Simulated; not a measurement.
# WSSe/WSSe (bilayer of trigonal-prismatic sheets): band gap by G0W0 on PBE, part 2 of 2

Wanted: the gap of WSSe/WSSe (bilayer of trigonal-prismatic sheets) with a many-body correction, and the time that it takes.

PBE, then G0W0 on it, plane waves, PAW. Known limits of the many-body steps: finite bands, screening cutoff and k mesh; no spin-orbit coupling in G0W0.

So far. Step 3 (Bands along the symmetry lines): Over mesh and path the gap is 1.024 eV, from k = Γ to k = (0.167, 0.167, 0.000). The least direct gap found is 1.718 eV, at k = (0.333, 0.333, 0.000). On the 9×9×1 mesh alone the same run gives 1.107 eV, so that mesh misses an edge of PBE: 1.107 − 1.024 = +0.083 eV. The program's warnings for this run: xc potential rough in thin density.

## Step 4: The quasiparticle correction

G0W0 replaces the xc potential by a self-energy built once from the orbitals of the start. Levels are corrected in the window of bands that the input names, at points of the mesh.

This step: G0W0 on PBE, plane waves, PAW; PAW set soft_1.

File input.yaml:

```yaml
crystal:
  lattice:
    - [3.2206150645, 0.0, 0.0]
    - [-1.6103075322, 2.7891344616, 0.0]
    - [0.0, 0.0, 42.0]
  atoms:
    - { symbol: W, position: [0.3333333333, 0.6666666667, 0.4291221731] }
    - { symbol: S, position: [0.6666666667, 0.3333333333, 0.465782049] }
    - { symbol: Se, position: [0.6666666667, 0.3333333333, 0.3882257129] }
    - { symbol: W, position: [0.0, 0.0, 0.5708609256] }
    - { symbol: S, position: [0.3333333333, 0.6666666667, 0.534226794] }
    - { symbol: Se, position: [0.3333333333, 0.6666666667, 0.6117742871] }
  periodic: [true, true, false]
kpoints:
  mp_grid: { grid: [6, 6, 1] }
hamiltonian:
  xc: pbe
  pseudopotentials: { kind: paw, paw: { folder: soft_1 } }
scf:
  occupations: { method: fixed }
  convergence: { dr2_threshold: 1.0e-10 }
gw:
  n_empty_bands: 556
  ecut_chi: 75.0
  qp_bands: [v2, c2]
  qp_kpoints: band_edges
  screening: { model: contour_deformation }
```

On the command line:

```bash
$ dft run input.yaml --threads 4 --pin off --max-ram 17510MiB --backend cpu --events-out ev --progress --plain --runs-dir out
```

Numbers of over 12 decimals in the logs are rounded to 6 here.

Output:

```text
[...]
Crystal: 6 atoms, lattice volume = 377.275 Å³
Basis set: ecut = 420 eV, 7485 PW (Γ)
Bands: 44, of which v1, the nominal top of the filled ones, is band 36 counted from 1 (35 counted from 0)
Symmetry: 6 space group operations
[...]
k-points: 7 of 36 (time reversal used)
[...]
SCF iter   1: F=—  HF=-33518.874711 eV  |F-HF|=—  |Δ(HF+E_count)|=         —  Δρ=2.21e-2  dr2=2.99e0  ethr=3.10e-3  ⟨swp⟩=7.0  Hψ=1495  notcnv=0  defer=36
[...]
SCF iter  17: F=-33518.154008 eV  HF=-33518.154008 eV  |F-HF|=1.75e-10  |Δ(HF+E_count)|=  2.91e-11  Δρ=4.38e-8  dr2=9.74e-12  ethr=1.00e-12  ⟨swp⟩=18.1  Hψ=1869  notcnv=0
SCF 1 converged in 17 iterations: F = -33518.154008 eV  dr2 = 9.74e-12
[...]
G₀W₀ screening: q 1/7
[... further progress lines ...]
SCF converged after 17 iterations
Free energy (F): -33518.154008 eV
[...]
Internal energy: -33518.154008 eV  (E = F + TS)
E sigma→0 (E₀):  -33518.154008 eV
Fermi energy:    -4.398136 eV
[...]
--- Band table (eV; the first three rows and the last of 7) ---
  k-point 0: bands = [... 32 lower, -6.2034, -6.2034, -5.4939, -4.3981, -2.1568, -2.1568, -2.0008, -2.0008, ... 4 higher]
  k-point 1: bands = [... 32 lower, -6.5502, -6.3700, -5.6009, -5.1423, -2.9109, -2.7054, -2.3543, -2.2666, ... 4 higher]
  k-point 2: bands = [... 32 lower, -6.3327, -6.2871, -6.2280, -6.0784, -2.8494, -2.5956, -2.5948, -2.4620, ... 4 higher]
  k-point 6: bands = [... 32 lower, -7.4865, -7.3252, -5.0767, -4.9797, -3.2627, -3.1771, -2.0620, -1.9858, ... 4 higher]
--- G₀W₀: contour deformation, 7 samples at zero and on the imaginary axis and 1 off it, 36 q-points, 556 empty bands' worth ---
  eigenvalues of the whole cell's RPA ε∞ on this k-mesh (on a slab, of 1 + 4πα/V) = 1.2510, 5.2384, 5.2384; static W/v taken at q = 0 is 0.349176
  gw.qp_kpoints: band_edges: 5 of 7 stored k-points solved, in 1 pass; an edge of the gap read off the rows below is read off those points alone
    valence top: of the k-points left out ik 3 came nearest to being solved in a further pass, in band 36 (counted from 1, as in the quasiparticle table): it holds the edge there only if its correction is more favourable than any solved in that band by at least 1.491 eV; those differ by 0.086 eV
    conduction bottom: of the k-points left out ik 2 came nearest to being solved in a further pass, in band 37 (counted from 1, as in the quasiparticle table): it holds the edge there only if its correction is more favourable than any solved in that band by at least 0.523 eV; those differ by 0.159 eV
    ik  band        ε_KS         Σx   Σc(E_QP)       V_xc       Z   E_QP_lin       E_QP  E_QP is
     0    35     -5.4939   -18.2252     0.9930   -17.0630  0.7357    -5.6638    -5.6630  root
     0    36     -4.3981   -19.1526     0.7461   -18.3351  0.7432    -4.4697    -4.4696  root
     0    37     -2.1568   -13.8583    -3.9175   -18.3355  0.7386    -1.5885    -1.5971  root
     0    38     -2.1568   -13.8583    -3.9175   -18.3355  0.7386    -1.5885    -1.5971  root
     1    35     -5.6009   -18.8038     1.1206   -17.5381  0.7343    -5.7465    -5.7461  root
     1    36     -5.1423   -19.0081     1.0768   -17.8213  0.7395    -5.2525    -5.2522  root
     1    37     -2.9109   -12.9826    -3.5797   -16.9883  0.7479    -2.4806    -2.4849  root
     1    38     -2.7054   -13.2466    -3.6669   -17.3872  0.7477    -2.2259    -2.2317  root
     4    35     -5.8011   -19.2820     1.3746   -17.7564  0.7341    -5.9527    -5.9522  root
     4    36     -5.7025   -19.3307     1.3775   -17.8031  0.7339    -5.8531    -5.8526  root
     4    37     -3.3723   -13.1061    -3.4576   -16.9645  0.7504    -2.9681    -2.9715  root
     4    38     -3.0738   -13.5551    -3.5973   -17.6110  0.7471    -2.6103    -2.6153  root
     5    35     -5.6031   -18.6068     1.0934   -17.3478  0.7395    -5.7693    -5.7687  root
     5    36     -5.4827   -18.7156     1.0951   -17.4631  0.7395    -5.6407    -5.6402  root
     5    37     -2.7857   -14.5712    -3.7902   -18.8231  0.7383    -2.3185    -2.3240  root
     5    38     -2.5910   -14.7346    -3.8418   -19.0593  0.7358    -2.1013    -2.1081  root
     6    35     -5.0767   -18.6268     0.6012   -17.9090  0.7423    -5.1936    -5.1933  root
     6    36     -4.9797   -18.6628     0.5994   -17.9511  0.7423    -5.0922    -5.0920  root
     6    37     -3.2627   -15.6392    -3.6472   -19.7969  0.7395    -2.7462    -2.7522  root
     6    38     -3.1771   -15.6251    -3.6429   -19.7789  0.7396    -2.6603    -2.6662  root
```

Run time: 11 min. Hardware: 4 threads of Arm Neoverse V1, shared host; peak memory 7 GiB; 43 min of CPU time.

Numbers from this step:

* bands summed: 592
* plane waves in the screening matrix: 539
* q-points in the mesh: 36
* G0W0 gap over the corrected points: 1.498 eV
* k of the valence top: 0, 0, 0
* k of the conduction bottom: 0.1667, 0.1667, 0
* starting gap on the mesh: 1.026 eV
* Z at the valence top: 0.7432
* Z at the conduction bottom: 0.7504
* least direct G0W0 gap over the corrected points: 2.340 eV

Over 5 of 7 irreducible mesh points the G0W0 gap is 1.498 eV, from k = Γ to k = (0.167, 0.167, 0.000). The PBE gap of this run on the mesh is 1.026 eV. The two states that bound the G0W0 gap lie that far apart at the start, so the correction of the gap is 1.498 − 1.026 = +0.472 eV. The start of this run differs from the step before in mesh (9×9×1 and 6×6×1).

Labels follow the order of the start: v1 is the top filled band, c1 the lowest empty one; levels that stay degenerate share a row, the window can cut a multiplet, doubted levels are not marked in this list, bands outside the window were not corrected, and the list may be a part of the corrected levels. The levels before and after the correction (eV, zero at the valence-band top of each column):

```
           conduction bottom  valence top
Kohn-Sham               1.03         0.00
     G0W0               1.50         0.00
```

```
                        level  occupation  energy (eV)
Kohn-Sham                Γ v2           2       -1.096
Kohn-Sham                Γ v1           2        0.000
Kohn-Sham             Γ c1-c2           0        2.241
Kohn-Sham  (0.167 0.167 0) v2           2       -1.403
Kohn-Sham  (0.167 0.167 0) v1           2       -1.304
Kohn-Sham  (0.167 0.167 0) c1           0        1.026
Kohn-Sham  (0.167 0.167 0) c2           0        1.324
     G0W0                Γ v2           2       -1.193
     G0W0                Γ v1           2        0.000
     G0W0             Γ c1-c2           0        2.872
     G0W0  (0.167 0.167 0) v2           2       -1.483
     G0W0  (0.167 0.167 0) v1           2       -1.383
     G0W0  (0.167 0.167 0) c1           0        1.498
     G0W0  (0.167 0.167 0) c2           0        1.854
```

The parts of the quasiparticle energy for the two states that bound the G0W0 gap, in eV on the run's own scale (QP = start + Σx + Σc − Vxc, with Σc at the quasiparticle energy):

```
             edge                      k  band   start       Σx      Σc      Vxc      Z      QP
      valence top                      Γ    36  −4.398  −19.153   0.746  −18.335  0.743  −4.470
conduction bottom  (0.167, 0.167, 0.000)    37  −3.372  −13.106  −3.458  −16.965  0.750  −2.971
```

## Step 5: Spin-orbit coupling in PBE

This run has two-component orbitals with spin-orbit coupling.

This step: DFT, PBE with spin-orbit coupling, plane waves, PAW; PAW set soft_1.

Changes to input.yaml since step 4:

```diff
@@ -14,14 +14,22 @@
 kpoints:
-  mp_grid: { grid: [6, 6, 1] }
+  mp_grid: { grid: [9, 9, 1] }
+  band_path:
+    path:
+      - [0.0, 0.0, 0.0]
+      - [0.5, 0.0, 0.0]
+      - [0.3333333333, 0.3333333333, 0.0]
+      - [0.1666666667, 0.1666666667, 0.0]
+    npoints: 1
 hamiltonian:
   xc: pbe
-  pseudopotentials: { kind: paw, paw: { folder: soft_1 } }
+  pseudopotentials: { kind: paw_fr, paw: { folder: soft_1 } }
 scf:
-  occupations: { method: fixed }
-  convergence: { dr2_threshold: 1.0e-10 }
-gw:
-  n_empty_bands: 556
-  ecut_chi: 75.0
-  qp_bands: [v2, c2]
-  qp_kpoints: band_edges
-  screening: { model: contour_deformation }
+  occupations: { method: fermi_dirac, width: 0.02 }
+  n_extra_bands: 12
+magnetization:
+  noncollinear: true
+  spin_orbit: true
+output:
+  eigenvalues: true
+  forces: true
+  stress: true
```

Output:

```text
[...]
non-collinear run that drives no moment, with spin-orbit: no starting moment large enough to seed its density (crystal.atoms[].spin), no starting occupations that ask for one, no magnetisation constraint and no magnetic field, so the semilocal B_xc is pinned to zero
Crystal: 6 atoms, lattice volume = 377.275 Å³
Basis set: ecut = 420 eV, 7485 PW (Γ), exchange–correlation on 48×48×576 points (8 copies of the dense FFT grid, shifted against one another)
Bands: 84, of which v1, the nominal top of the filled ones, is band 72 counted from 1 (71 counted from 0)
Symmetry: 6 space group operations + 6 with time reversal
[...]
k-points: 12 of 81 (time reversal used)
Projection manifold: j_resolved (fully-relativistic pseudo-atomic orbitals)
[...]
SCF iter   1: F=—  HF=-33568.503758 eV  |F-HF|=—  |Δ(HF+E_count)|=         —  Δρ=2.27e-2  dr2=3.10e0  dr2_m=0.00e0 (ungated)  ethr=3.10e-3  |M|=0.00e0 ∫|m|=0.00e0 μB  |m|>n=0.0e0 m-floor=0.0e0 τ_xc=0.0e0  β_m=0.30  ⟨swp⟩=12.0  Hψ=6703  notcnv=0
[...]
spin=Noncollinear: Resta preconditioning applied to the charge; magnetization (m_x, m_y, m_z) channels mix plain (no charge-response kernel on spin).
SCF iter   2: F=—  HF=-33567.972470 eV  |F-HF|=—  |Δ(HF+E_count)|=   5.31e-1  Δρ=1.50e-2  dr2=1.04e0  dr2_m=0.00e0 (ungated)  ethr=3.10e-3  |M|=0.00e0 ∫|m|=0.00e0 μB  |m|>n=0.0e0 m-floor=0.0e0 τ_xc=0.0e0  β_m=0.45  ⟨swp⟩=3.6  Hψ=1555  notcnv=0  defer=72
[...]
SCF iter  12: F=-33567.730097 eV  HF=-33567.730097 eV  |F-HF|=1.31e-8  |Δ(HF+E_count)|=   6.87e-9  Δρ=2.91e-6  dr2=6.71e-8  dr2_m=0.00e0 (ungated)  ethr=1.39e-10  |M|=0.00e0 ∫|m|=0.00e0 μB  |m|>n=0.0e0 m-floor=0.0e0 τ_xc=0.0e0  ⟨swp⟩=18.2  Hψ=7423  notcnv=0
SCF 1 converged in 12 iterations: F = -33567.730097 eV  dr2 = 6.71e-8
[...]
SCF converged after 12 iterations
Magnetization: |M| = 0.0000 μB,  M = (+0.0000, +0.0000, +0.0000) μB
Absolute magnetization: 0.0000 μB (∫|m|)
  site 0: m = (+0.0000, +0.0000, +0.0000) μB, |m| = 0.0000 μB  (R = 1.00 Å)
  site 1: m = (+0.0000, +0.0000, +0.0000) μB, |m| = 0.0000 μB  (R = 1.00 Å)
  site 2: m = (+0.0000, +0.0000, +0.0000) μB, |m| = 0.0000 μB  (R = 1.04 Å)
  site 3: m = (+0.0000, +0.0000, +0.0000) μB, |m| = 0.0000 μB  (R = 1.00 Å)
  site 4: m = (+0.0000, +0.0000, +0.0000) μB, |m| = 0.0000 μB  (R = 1.00 Å)
  site 5: m = (+0.0000, +0.0000, +0.0000) μB, |m| = 0.0000 μB  (R = 1.04 Å)
Free energy (F): -33567.730097 eV
[...]
Internal energy: -33567.730097 eV  (E = F + TS)
E sigma→0 (E₀):  -33567.730097 eV
Fermi energy:    -3.895422 eV
[...]
--- Forces (eV/Å), atoms counted from 1 ---
  atom   1  W     -0.00000000     0.00000000    -0.07437044
  atom   2  S      0.00000000     0.00000000    -0.02065964
  atom   3  Se    -0.00000000    -0.00000000    -0.13730818
  atom   4  W     -0.00000000     0.00000000     0.07532733
  atom   5  S     -0.00000000     0.00000000     0.01988487
  atom   6  Se     0.00000000    -0.00000000     0.13716065
  max |Σ_I F_I| component: 3.46e-5 eV/Å
--- 2D stress c σ (N/m, compression-positive) ---
        4.257880      -0.000000       0.000000
        0.000000       4.257880       0.000000
        0.000000       0.000000       0.000000
  P = ½ c Tr σ = 4.2579 N/m
--- Band table (eV; the first three rows and the last of 12) ---
  k-point 0: bands = [... 68 lower, -5.4200, -5.4200, -4.3738, -4.3738, -2.2141, -2.2141, -2.1496, -2.1496, ... 8 higher]
  k-point 1: bands = [... 68 lower, -5.4632, -5.4551, -4.7289, -4.7212, -2.5572, -2.5274, -2.4379, -2.4091, ... 8 higher]
  k-point 2: bands = [... 68 lower, -5.7984, -5.7718, -5.5611, -5.5283, -3.1620, -3.1135, -2.8219, -2.7784, ... 8 higher]
  k-point 11: bands = [... 68 lower, -5.2809, -5.1826, -4.8481, -4.7502, -3.3033, -3.2655, -3.2140, -3.1777, ... 8 higher]
```

Wall time 66 s (4 threads); peak memory 2.6 GiB; 4.3 min of CPU time.

This step gave:

```yaml
gap: 0.9110 eV
valence_top_at: Γ
conduction_bottom_at: k = (0.167, 0.167, 0.000)
least_direct_gap: 1.447 eV
cell_height: 42 Å
thickness_between_outer_atoms: 9.389 Å
ionisation_potential_top_face: 4.419 eV
electron_affinity_top_face: 3.508 eV
```

Over mesh and listed points the gap is 0.911 eV, from k = Γ to k = (0.167, 0.167, 0.000). The least direct gap found is 1.447 eV, at k = (0.333, 0.333, 0.000). On the 9×9×1 mesh alone the same run gives 0.993 eV, so that mesh misses an edge of PBE+SOC: 0.993 − 0.911 = +0.082 eV. PBE+SOC against PBE: 0.911 − 1.024 = −0.113 eV, with the same mesh, set of files (read in its fully relativistic form for the spin-orbit run) and cutoff, and both edges at the same k points. The spin-orbit run sees mesh and listed points alone, so its gap is an upper bound: the coupling can move an edge off these points, the more so as this crystal has no centre of inversion, and the change over the zone, its sign included where it is small, is not known.

## Step 6: The runs together

Each gap is the least one over the points named; times are wall times on shared hosts, not benchmarks. A G0W0 time includes the run's own self-consistent start. Runs with listed points see these and the mesh alone, so an edge that moves elsewhere is missed. Rows marked * are further runs, not shown as steps, whose inputs differ from the G0W0 step on the same start in the columns given; solver thresholds can differ too.

```
    level   mesh       files, cutoff  bands summed, screening                          points  gap (eV)  valence top      conduction bottom  least direct gap (eV)     time
      PBE  9×9×1  soft_1 PAW, 420 eV                        -                   mesh and path     1.024            Γ  (0.167, 0.167, 0.000)                  1.718     15 s
  PBE+SOC  9×9×1  soft_1 PAW, 420 eV                        -          mesh and listed points     0.911            Γ  (0.167, 0.167, 0.000)                  1.447     66 s
G0W0@PBE*  6×6×1  soft_1 PAW, 420 eV               260, 41 eV  5 of 7 irreducible mesh points     1.435            Γ  (0.167, 0.167, 0.000)                  2.366  1.9 min
 G0W0@PBE  6×6×1  soft_1 PAW, 420 eV               592, 75 eV  5 of 7 irreducible mesh points     1.498            Γ  (0.167, 0.167, 0.000)                  2.340   11 min
```

## Step 7: Outcome

```
PBE gap over mesh and path                       : 1.024 eV, from k = Γ to k = (0.167, 0.167, 0.000)
G0W0@PBE gap over 5 of 7 irreducible mesh points : 1.498 eV, from k = Γ to k = (0.167, 0.167, 0.000)
PBE+SOC gap over mesh and listed points          : 0.911 eV
GW settings                                      : 6×6×1 mesh, 556 empty bands, screening to 75 eV, PAW set soft_1 files
known limits                                     : finite bands, screening cutoff and k mesh; no spin-orbit coupling in G0W0
```

In words: Over 5 of 7 irreducible mesh points the G0W0 gap is 1.498 eV, from k = Γ to k = (0.167, 0.167, 0.000). The PBE gap of this run on the mesh is 1.026 eV. The two states that bound the G0W0 gap lie that far apart at the start, so the correction of the gap is 1.498 − 1.026 = +0.472 eV. The valence state moves by −4.470 − (−4.398) = −0.072 eV and the conduction state by −2.971 − (−3.372) = +0.401 eV, on the run's own scale; with 260 bands the edge states move by +0.270 and +0.679 eV, so the split between the edges depends on the bands and cutoff. Both edges that PBE shows over mesh and path lie at k points where levels were corrected. Levels at other points were not corrected, so a lower G0W0 gap elsewhere in the zone is not ruled out. From 260 bands and 41 eV to 592 bands and 75 eV the gap moves by 1.498 − 1.435 = +0.063 eV; bands and screening cutoff rise together, so their parts are not told apart. Two runs can't test a law of convergence, so the limit is not known. PBE+SOC against PBE: 0.911 − 1.024 = −0.113 eV, with the same mesh, set of files (read in its fully relativistic form for the spin-orbit run) and cutoff, and both edges at the same k points. The spin-orbit run sees mesh and listed points alone, so its gap is an upper bound: the coupling can move an edge off these points, the more so as this crystal has no centre of inversion, and the change over the zone, its sign included where it is small, is not known. What spin-orbit coupling does to the G0W0 levels was not computed, so no sum with the G0W0 gap is formed. The G0W0 runs are scalar-relativistic. No pair of G0W0 runs that differ in the mesh alone is shown (6×6×1 is a supercell whose nearest images lie 19 Å apart), so the error from the mesh is not known here. G0W0 is shown with one set of atomic data (soft_1 PAW), so the error from the files is not known here.

[Paths, hosts, dates, memory and timing lines, banners, echoed tables and standing remarks are left out of the program output.]

[Logs are printed without paths, hosts, clocks, repeated set-up lines and the standing remarks that a program may print on its own settings, such as how far it seeks lower states.]

[Runs of the session that timed out or met a known fault of the program may be left out.]

[Cells called generated may have been cut or substituted from an entry of the Crystallography Open Database or the Materials Project.]

[Hosts, paths, dates, database ids (printed as entryN), source tags and the programs' standing remarks are cut or masked in the printed files.]
